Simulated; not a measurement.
Computed results, one entry a study.

```xyz
17
Lattice="5.400 0.000 0.000 0.000 4.677 0.000 0.000 0.000 25.710" Properties=species:S:1:pos:R:3 subject="Simulated STM of Ru(0001)-c(4x2)-Co, fcc site" method="plane-wave DFT, PBE, built-in PAW; Tersoff-Hamann images (and 1 further level or step)" program="unnamed code" settings_of_one_run="cutoff 420 eV, 12×14×1 k-mesh, Fermi-Dirac occupations, smearing width 0.05 eV, collinear spin, surface Ru(0001)-c(4x2)-Co, fcc site, biases (-0.2, -0.7, -1.5, 0.2, 0.7, 1.5) V, heights (2.5, 4) Å, PAW set soft 2, starting moments on Co, summing to 2 μB" cost="4 runs, 70 min in all on 4 threads of Arm Neoverse V2, shared host (the runs of this entry)" notes="The run is spin-polarised, with a total moment of 2.17 μB a cell (absolute 2.97). The program’s warnings: published levels not confirmed and xc potential rough in thin density. The in-plane cell was held at the value typed in, not relaxed. Spin-orbit coupling is left out, which matters for the bands of elements this heavy." work_function="3.85 eV" filled_states_sample_bias_minus_0p2_v_setpoint_the_mean_density_at_2p5_a="corrugation 1.2 Å, highest over Co" filled_states_sample_bias_minus_0p2_v_setpoint_the_mean_density_at_4_a="corrugation 0.68 Å, highest over Co" filled_states_sample_bias_minus_0p7_v_setpoint_the_mean_density_at_2p5_a="corrugation 1.1 Å, highest over Co" filled_states_sample_bias_minus_0p7_v_setpoint_the_mean_density_at_4_a="corrugation 0.67 Å, highest over Co" filled_states_sample_bias_minus_1p5_v_setpoint_the_mean_density_at_2p5_a="corrugation 1.1 Å, highest over Co" filled_states_sample_bias_minus_1p5_v_setpoint_the_mean_density_at_4_a="corrugation 0.65 Å, highest over Co" empty_states_sample_bias_plus_0p2_v_setpoint_the_mean_density_at_2p5_a="corrugation 1.4 Å, highest over Co" empty_states_sample_bias_plus_0p2_v_setpoint_the_mean_density_at_4_a="corrugation 0.77 Å, highest over Co" empty_states_sample_bias_plus_0p7_v_setpoint_the_mean_density_at_4_a="corrugation 0.82 Å, highest over Co" empty_states_sample_bias_plus_1p5_v_setpoint_the_mean_density_at_4_a="corrugation 0.87 Å, highest over Co"
Ru    0.000    1.559    8.500
Ru    1.350    3.897    8.500
Ru    2.700    1.559    8.500
Ru    4.050    3.897    8.500
Ru    0.000    0.000   10.638
Ru    1.350    2.338   10.638
Ru    2.700    0.000   10.638
Ru    4.050    2.338   10.638
Ru    0.003    1.558   12.806
Ru    1.350    3.908   12.776
Ru    2.697    1.558   12.806
Ru    4.050    3.880   12.756
Ru   -0.058   -0.031   14.904
Ru    1.350    2.404   14.951
Ru    2.758   -0.031   14.904
Ru    4.050    2.352   14.887
Co    1.350    0.701   16.683
```

[Logs are printed without paths, hosts, clocks, repeated set-up lines and the standing remarks that a program may print on its own settings, such as how far it seeks lower states.]

[Hosts, paths, dates, database ids (printed as entryN), source tags and the programs' standing remarks are cut or masked in the printed files.]
